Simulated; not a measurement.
# ZnBr2 (model cell, started as rutile): phonon inputs changed, part 2 of 2

Which inputs matter for the phonons of ZnBr2 (model cell, started as rutile), and which break the run?

DFT PBEsol, scalar-relativistic, plane waves, PAW.

So far. Step 2 (The dispersion): Symmetry leaves 2 wavevectors to solve. The lowest mode among them, the acoustic zeros apart, lies at q = (0, 0, -0.5) and is imaginary, 51.0i cm⁻¹, so the energy falls along it.

The structure was built from a prototype and need not be the compound's stable phase.

### 3. Test: a typed displacement of 0.002 Å

The change under test: a typed displacement of 0.002 Å. A short step drowns in force noise and a long one picks up anharmonic terms. Against the base run the input also has finite displacements, to which this key belongs, in place of linear response, in the unit cell and no Raman tensors.

input.yaml reads:

```yaml
crystal:
  lattice:
    - [6.3778174714, 0.0, 0.0]
    - [0.0, 6.3778174714, 0.0]
    - [0.0, 0.0, 3.7095408363]
  atoms:
    - { symbol: Zn, position: [0.0, 0.0, 0.0] }
    - { symbol: Zn, position: [0.5, 0.5, 0.5] }
    - { symbol: Br, position: [0.3103537835, 0.3103537835, 0.0] }
    - { symbol: Br, position: [0.6896462165, 0.6896462165, 0.0] }
    - { symbol: Br, position: [0.8103537835, 0.1896462165, 0.5] }
    - { symbol: Br, position: [0.1896462165, 0.8103537835, 0.5] }
kpoints:
  mp_grid: { grid: [4, 4, 6] }
hamiltonian:
  xc: pbesol
scf:
  occupations: { method: fixed }
output:
  eigenvalues: true
phonons:
  method: fd
  dielectric: true
  rigid_motions: translations
  supercell: [1, 1, 1]
  amplitude: 0.002
```

On the command line:

```
$ dft run input.yaml --threads 8 --pin off --max-ram 14336MiB --backend cpu --events-out ev --progress --plain --runs-dir out
```

Numbers of over 12 decimals in the logs are rounded to 6 here.

The program printed:

```text
[...]
Crystal: 6 atoms, lattice volume = 150.891 Å³
Basis set: ecut = 420 eV, 2969 PW (Γ), exchange–correlation on 90×90×50 points (8 copies of the dense FFT grid, shifted against one another)
Bands: 32, of which v1, the nominal top of the filled ones, is band 26 counted from 1 (25 counted from 0)
Symmetry: 16 space group operations
k-points: 24 of 96
[...]
SCF iter   1: F=—  HF=-17512.164844 eV  |F-HF|=—  |Δ(HF+E_count)|=         —  Δρ=3.34e-3  dr2=1.58e-2  ethr=1.77e-3  ⟨swp⟩=5.9  Hψ=3345  notcnv=0  defer=97
[...]
SCF iter  10: F=-17512.160901 eV  HF=-17512.160901 eV  |F-HF|=0.00e0  |Δ(HF+E_count)|=  1.82e-10  Δρ=5.68e-8  dr2=6.31e-12  ethr=1.00e-12  ⟨swp⟩=13.2  Hψ=4615  notcnv=0
SCF 1 converged in 10 iterations: F = -17512.160901 eV  dr2 = 6.31e-12
[...]
Basis set: ecut = 420 eV, 2969 PW (Γ), exchange–correlation on 96×96×60 points (8 copies of the dense FFT grid, shifted against one another)
k-points: 42 of 96 (irreducible under 2 space group operations, time reversal used)
[...]
iter 1 solved again at ethr=5.56e-7 eV; its pass at ethr=3.10e-3 eV (dr2=2.89e-4 eV) is discarded
SCF iter   1: F=—  HF=-17512.160900 eV  |F-HF|=—  |Δ(HF+E_count)|=         —  Δρ=1.59e-6  dr2=2.56e-9  ethr=5.56e-7  ⟨swp⟩=4.0  Hψ=9749  notcnv=0  defer=168
eigensolver tolerance schedule: the retry pair's looser diagonalisation over-reported the residual by 112767.77 of it (diagonalisation noise at an unbounded share of the residual, at the tolerance the schedule requests for it); recorded, not acted on — ethr = c·dr2/N_el stays at c = 1.0e-1
[...]
SCF iter   2: F=—  HF=-17512.160901 eV  |F-HF|=—  |Δ(HF+E_count)|=   6.94e-7  Δρ=1.31e-6  dr2=1.49e-9  ethr=4.93e-12  ⟨swp⟩=4.6  Hψ=4513  notcnv=0  defer=168
[...]
SCF iter   5: F=-17512.160901 eV  HF=-17512.160901 eV  |F-HF|=2.18e-11  |Δ(HF+E_count)|=  4.00e-11  Δρ=1.88e-7  dr2=3.71e-11  ethr=1.00e-12  ⟨swp⟩=11.0  Hψ=5222  notcnv=0
SCF 2 converged in 5 iterations: F = -17512.160901 eV  dr2 = 3.71e-11
[...]
Bands: 27, of which v1, the nominal top of the filled ones, is band 26 counted from 1 (25 counted from 0)
k-points: 24 of 288
[...]
Eigensolver: Dense (24 Hₖ)
SCF iter   1: F=—  HF=-17512.131328 eV  |F-HF|=—  |Δ(HF+E_count)|=         —  Δρ=2.05e-4  dr2=2.37e-5  ethr=1.00e-1
[...]
SCF iter   4: F=-17512.131346 eV  HF=-17512.131346 eV  |F-HF|=9.12e-8  |Δ(HF+E_count)|=   2.22e-6  Δρ=6.87e-6  dr2=4.62e-8  ethr=4.67e-9
SCF 1 converged in 4 iterations: F = -17512.131346 eV  dr2 = 4.62e-8
[...]
Symmetry: 1 space group operations
k-points: 52 of 96 (time reversal used)
[...]
SCF iter   1: F=—  HF=-17512.160899 eV  |F-HF|=—  |Δ(HF+E_count)|=         —  Δρ=1.68e-4  dr2=2.24e-5  ethr=1.81e-8  ⟨swp⟩=3.0  Hψ=7293  notcnv=0  defer=100
eigensolver tolerance schedule calibrated: the retry pair's looser diagonalisation under-reported the residual by θ = 0.58 (0.11/decade); ethr = c·dr2/N_el runs at the constant in force after the calibration composes with the one it found (an armed cap, an earlier calibration), c = 8.2e-2
[...]
SCF iter   2: F=—  HF=-17512.160888 eV  |F-HF|=—  |Δ(HF+E_count)|=   1.08e-5  Δρ=7.48e-5  dr2=4.22e-6  ethr=1.81e-8  ⟨swp⟩=2.0  Hψ=2241  notcnv=0  defer=94
[...]
SCF iter   9: F=-17512.160894 eV  HF=-17512.160894 eV  |F-HF|=0.00e0  |Δ(HF+E_count)|=  7.28e-12  Δρ=5.06e-8  dr2=2.29e-12  ethr=1.00e-12  ⟨swp⟩=6.5  Hψ=8546  notcnv=0
SCF 2 converged in 9 iterations: F = -17512.160894 eV  dr2 = 2.29e-12
[...]
SCF iter   8: F=-17512.160895 eV  HF=-17512.160895 eV  |F-HF|=3.64e-12  |Δ(HF+E_count)|=  3.64e-12  Δρ=2.73e-8  dr2=6.98e-13  ethr=1.00e-12  ⟨swp⟩=6.0  Hψ=8466  notcnv=0
SCF 3 converged in 8 iterations: F = -17512.160895 eV  dr2 = 6.98e-13
[...]
SCF iter   5: F=-17512.160894 eV  HF=-17512.160894 eV  |F-HF|=3.64e-12  |Δ(HF+E_count)|=  3.64e-12  Δρ=2.51e-8  dr2=6.94e-13  ethr=1.00e-12  ⟨swp⟩=5.7  Hψ=8590  notcnv=0
SCF 4 converged in 5 iterations: F = -17512.160894 eV  dr2 = 6.94e-13
SCF converged after 10 iterations
Free energy (F): -17512.160901 eV
[...]
Internal energy: -17512.160901 eV  (E = F + TS)
E sigma→0 (E₀):  -17512.160901 eV
Fermi energy:    3.815383 eV
[...]
--- Forces (eV/Å), atoms counted from 1 ---
  atom   1  Zn     0.00000000    -0.00000000     0.00000000
  atom   2  Zn     0.00000000     0.00000000     0.00000000
  atom   3  Br    -0.00017199    -0.00017199     0.00000000
  atom   4  Br     0.00017199     0.00017199     0.00000000
  atom   5  Br    -0.00017199     0.00017199     0.00000000
  atom   6  Br     0.00017199    -0.00017199     0.00000000
  max |Σ_I F_I| component: 5.20e-18 eV/Å
--- Band table (eV; the first three rows and the last of 24) ---
  k-point 0: bands = [... 22 lower, 3.4186, 3.4927, 3.4927, 3.8154, 5.6036, 8.3716, 9.3160, 9.3160, ... 2 higher]
  k-point 1: bands = [... 22 lower, 2.5143, 3.5096, 3.5096, 3.6692, 6.4726, 9.0988, 9.8419, 10.2961, ... 2 higher]
  k-point 2: bands = [... 22 lower, 1.8886, 3.2193, 3.2475, 3.2475, 6.8214, 8.5145, 10.6060, 10.9490, ... 2 higher]
  k-point 23: bands = [... 22 lower, 2.9616, 2.9616, 3.0016, 3.0016, 6.6885, 6.6885, 10.1404, 10.1404, ... 2 higher]
--- Phonons: 3 displaced members + reference (amplitude 0.002 Å, Σ member SCF iterations 22) ---
  symmetry images taken by strict's conditions (phonons.symmetry_images: auto; settled by no image being taken that strict refuses)
  ASR residual: 1.002e-4 → 0.000e0 eV/Å²; symmetrization residual: 3.399e-5 eV/Å²
  largest component of a force at the reference: 1.7e-4 eV/Å
  ASR residual per site (eV/Å²): 1.00e-4 1.00e-4 2.81e-5 2.81e-5 2.81e-5 2.81e-5
[...]
Unit cell's response to a homogeneous field: 3 representative field directions (Σ response iterations 15)
  ε∞ (high-frequency dielectric tensor):
        4.935816     0.000000     0.000000
        0.000000     4.935816     0.000000
        0.000000     0.000000     5.171513
[...]
Born effective charges Z* (e; rows j = field, columns β = displacement):
    site 0:
         2.60538    0.42077    0.00000
         0.42077    2.60538    0.00000
         0.00000    0.00000    2.89495
    site 1:
         2.60538   -0.42077    0.00000
        -0.42077    2.60538    0.00000
         0.00000    0.00000    2.89495
    site 2:
        -1.30269   -0.69788    0.00000
        -0.69788   -1.30269    0.00000
         0.00000    0.00000   -1.44748
    site 3:
        -1.30269   -0.69788    0.00000
        -0.69788   -1.30269    0.00000
         0.00000    0.00000   -1.44748
    site 4:
        -1.30269    0.69788    0.00000
         0.69788   -1.30269    0.00000
         0.00000    0.00000   -1.44748
    site 5:
        -1.30269    0.69788    0.00000
         0.69788   -1.30269    0.00000
         0.00000    0.00000   -1.44748
  Z* charge neutrality: 1.772e-2 e pre-enforcement
  solved inside a basis spanned on the 4×4×6 k-mesh, on 6×6×8 k-points, its susceptibility summed on 8×8×12: ε∞ is read to err by 2.8e-2, Z* by 3.5e-2 e; Z* is corrected for what the basis lacks
  optical modes at Γ without the LO–TO term, one row a degenerate level:
      ω (cm⁻¹)  modes    IR ((D/Å)²/amu)
        -46.08      2            10.7191
         -3.45      1             0.0000
         59.96      1             0.0000
         76.81      1             0.0000
         85.60      2             0.2515
         87.97      2             0.0000
        150.18      1             0.0000
        164.05      1             8.3345
        170.11      1             0.0000
        187.30      1             0.0000
        194.95      2             3.9052
  optical modes at Γ + LO–TO along q̂ = [1.0000, 0.0000, 0.0000]:
      ω (cm⁻¹)  modes    IR ((D/Å)²/amu)
        -46.08      1             5.3596
         -3.45      1             0.0000
         59.96      1             0.0000
         76.81      1             0.0000
         81.78      1             0.3220
         85.60      1             0.1258
         87.97      2             0.0000
        107.32      1             3.1470
[...]
optical modes at Γ + LO–TO along q̂ = [0.0000, 1.0000, 0.0000]:
      ω (cm⁻¹)  modes    IR ((D/Å)²/amu)
[...]
215.19      1             3.9690
  optical modes at Γ + LO–TO along q̂ = [0.0000, 0.0000, 1.0000]:
      ω (cm⁻¹)  modes    IR ((D/Å)²/amu)
        -46.08      2            10.7191
         -3.45      1             0.0000
         59.96      1             0.0000
         76.81      1             0.0000
         85.60      2             0.2515
         87.97      2             0.0000
        150.18      1             0.0000
        170.11      1             0.0000
        187.30      1             0.0000
        194.95      2             3.9052
        222.91      1             8.3345
[...]
```

Run time: 28 s. Hardware: 8 threads of Intel Xeon 6975P-C (Granite Rapids), shared host; peak memory 1.3 GiB; 2.8 min of CPU time.

This step gave:

```
sum-rule residual before enforcement           : 1.00e-4 eV/Å²
miss of the charge sum rule                    : 0.01772 e
estimated error of the dielectric tensor       : 0.02756
estimated error of the Born charges            : 0.03466 e
mean high-frequency dielectric constant        : 5.014
largest Born charge (third of the trace)       : 2.702 e
top of the zone-centre spectrum with the field : 222.9 cm⁻¹
```

Without the LO-TO term. Patterns of degenerate modes are one choice out of their space. The modes at Γ (shares of kinetic energy by element, %) (negative means imaginary):

| mode | frequency (cm⁻¹) | symmetry | Zn % | Br % |
| --- | --- | --- | --- | --- |
| 1 | -46.1 | Eu | 79 | 21 |
| 2 | -46.1 | Eu | 79 | 21 |
| 3 | -3.5 | B1g | 0 | 100 |
| 4 | 0.0 | acoustic | 29 | 71 |
| 5 | 0.0 | acoustic | 29 | 71 |
| 6 | 0.0 | acoustic | 29 | 71 |
| 7 | 60.0 | B1u | 48 | 52 |
| 8 | 76.8 | A2g | 0 | 100 |
| 9 | 85.6 | Eu | 21 | 79 |
| 10 | 85.6 | Eu | 21 | 79 |
| 11 | 88.0 | Eg | 0 | 100 |
| 12 | 88.0 | Eg | 0 | 100 |
| 13 | 150.2 | A1g | 0 | 100 |
| 14 | 164.1 | A2u | 71 | 29 |
| 15 | 170.1 | B1u | 52 | 48 |
| 16 | 187.3 | B2g | 0 | 100 |
| 17 | 194.9 | Eu | 72 | 28 |
| 18 | 194.9 | Eu | 72 | 28 |

Displacements in mode 1 (-46.1 cm⁻¹), the largest set to 1:
```
Zn1  0.00  0.29  0.00
Zn2 -0.96  1.00  0.00
Br3  0.25 -0.30  0.00
Br4  0.25 -0.30  0.00
Br5  0.14 -0.23  0.00
Br6  0.14 -0.23  0.00
```

Displacements in mode 17 (194.9 cm⁻¹), the largest set to 1:
```
Zn1  1.00 -0.87  0.00
Zn2 -0.49  0.00  0.00
Br3  0.20  0.00  0.00
Br4  0.20  0.00  0.00
Br5 -0.40  0.35  0.00
Br6 -0.40  0.35  0.00
```

With finite displacements and a typed displacement of 0.002 Å in place of linear response, the modes at Γ move by less than 0.1 cm⁻¹.

### 4. Test: a path without a q mesh

The change under test: a path without a q mesh. Against the base run the input also has no Raman tensors and a cap on SCF iterations.

input.yaml: that of step 3 with these lines changed.

```diff
@@ -18,2 +18,3 @@
   occupations: { method: fixed }
+  max_iter: 50
 output:
@@ -21,6 +22,5 @@
 phonons:
-  method: fd
+  method: dfpt
   dielectric: true
   rigid_motions: translations
-  supercell: [1, 1, 1]
-  amplitude: 0.002
+  qpath: { path: [[0, 0, 0], [0.5, 0, 0]], npoints: 10 }
```

The program printed:

```text
Error: invalid value for `phonons.qpath`: set with method: dfpt but no qmesh — the dispersion is interpolated from the force constants that qmesh's solves give; without qmesh the run has at most the zone centre's force constants, and it interpolates nothing from them; set qmesh ([4, 4, 4], say), the mesh of wave vectors that is solved, alongside qpath
```

Elapsed: 0.02 s, on 8 threads; peak memory 0.13 GiB.

The program refused the input before any cycle.

The program's message: “Error: invalid value for `phonons.qpath`: set with method: dfpt but no qmesh — the dispersion is interpolated from the force constants that qmesh's solves give; without qmesh the run has at most the z …”

The fault put into the input: a path without a q mesh.

### 5. Outcome

```
highest optical mode at the zone centre (no LO-TO term), base                            : 195 cm⁻¹
lowest optical zone-centre mode, base                                                    : -46.1 cm⁻¹
highest optical mode at the zone centre (no LO-TO term), a typed displacement of 0.002 Å : 195 cm⁻¹
lowest optical zone-centre mode, a typed displacement of 0.002 Å                         : -46.1 cm⁻¹
```

With finite displacements and a typed displacement of 0.002 Å in place of linear response, the modes at Γ move by less than 0.1 cm⁻¹. With a path without a q mesh the run was refused at the start: a path without a q mesh. The base run itself has imaginary modes: it ran to its end, but the structure is not a minimum. With the field response the log warns that the k mesh is coarse for the force constants too, so the frequencies may not be converged. The q mesh is too sparse to interpolate, so only the solved wavevectors are given. The program warns that the interpolation holds no quadrupole term, so branches close to Γ can be off in this crystal. The starting cell was built on a prototype and not taken from a measurement, so the phase need not exist. These are harmonic frequencies at zero temperature: anharmonic shifts, linewidths and thermal expansion are left out.

[Logs are printed without paths, hosts, clocks, repeated set-up lines and the standing remarks that a program may print on its own settings, such as how far it seeks lower states.]

[Hosts, paths, dates, database ids (printed as entryN), source tags and the programs' standing remarks are cut or masked in the printed files.]
